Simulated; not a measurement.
Records of electronic-structure calculations.

**F-CC-F chair bilayer (AB) in a perpendicular field**

The cell holds 8 atoms: 4 F and 4 C. Cell: a = 2.598 Å, b = 2.598 Å, c = 27.175 Å, α = 90.0°, β = 90.0°, γ = 120.0°. Regions: layer 1: F-CC-F chair, 4 atoms (2 F and 2 C); layer 2: F-CC-F chair, 4 atoms (2 F and 2 C). Vacuum lies along c.

```xyz
8
Lattice="2.5977 0.0000 0.0000 -1.2989 2.2497 0.0000 0.0000 0.0000 27.1746" Properties=species:S:1:pos:R:3
F     1.2989    0.7499    9.0000
C     1.2989    0.7499   10.3723
C     0.0000    1.4998   10.8642
F     0.0000    1.4998   12.2362
F     0.0000    0.0000   14.9384
C     0.0000    0.0000   16.3104
C     1.2989    0.7499   16.8023
F     1.2989    0.7499   18.1746
```

| Property | Result |
| --- | --- |
| method | plane-wave DFT, PBE-D3(BJ), built-in PAW (set soft_1); PAW set soft_1 (and 9 further levels or steps) |
| program | unnamed code |
| settings of one run | cutoff 420 eV, 24×24×1 k-mesh, smearing width 0.02585 eV, 2 layers, stack F-CC-F chair bilayer (AB), PAW set soft 1 |
| cost | 16 runs, 5.1 min in all on 4 threads of Arm Neoverse V2, shared host (the runs of this entry) |
| notes | The program’s warnings: xc potential rough in thin density. Across the functionals the thickness runs from 6.74 to 6.91 Å; those runs use a coarser k-mesh, so they are to be compared with each other. Semilocal functionals give gaps that are too small, and excitons are not included. |
| gap without field | 3.08 eV |
| ionisation energy, upper face | 7.70 eV |
| electron affinity, upper face | 4.62 eV |
| equivalent conductor thickness, atoms held | 6.90 Å |
| equivalent conductor thickness, LDA | 6.91 Å |
| equivalent conductor thickness, PBE | 6.90 Å |
| equivalent conductor thickness, r2SCAN | 6.81 Å |
| equivalent conductor thickness, HSE06 | 6.74 Å |

The induced dipole equals that of a perfect conductor 6.90 Å thick, while the outer atoms lie 9.17 Å apart; an out-of-plane ε follows only once a thickness t is chosen, by 1 − 1/ε = 6.90 Å / t. The gap goes from 3.08 eV to 2.32 eV at 0.35 V/Å. In a field the lowest empty level of a wide-gap layer can be a state in the vacuum, whose place depends on the cell.

[Logs are printed without paths, hosts, clocks, repeated set-up lines and the standing remarks that a program may print on its own settings, such as how far it seeks lower states.]

[Hosts, paths, dates, database ids (printed as entryN), source tags and the programs' standing remarks are cut or masked in the printed files.]

[Maps of the electrostatic potential energy from the program leave out the sawtooth potential of an applied field or a dipole correction, so their vacuum need not be flat; planar profiles and work functions include it.]
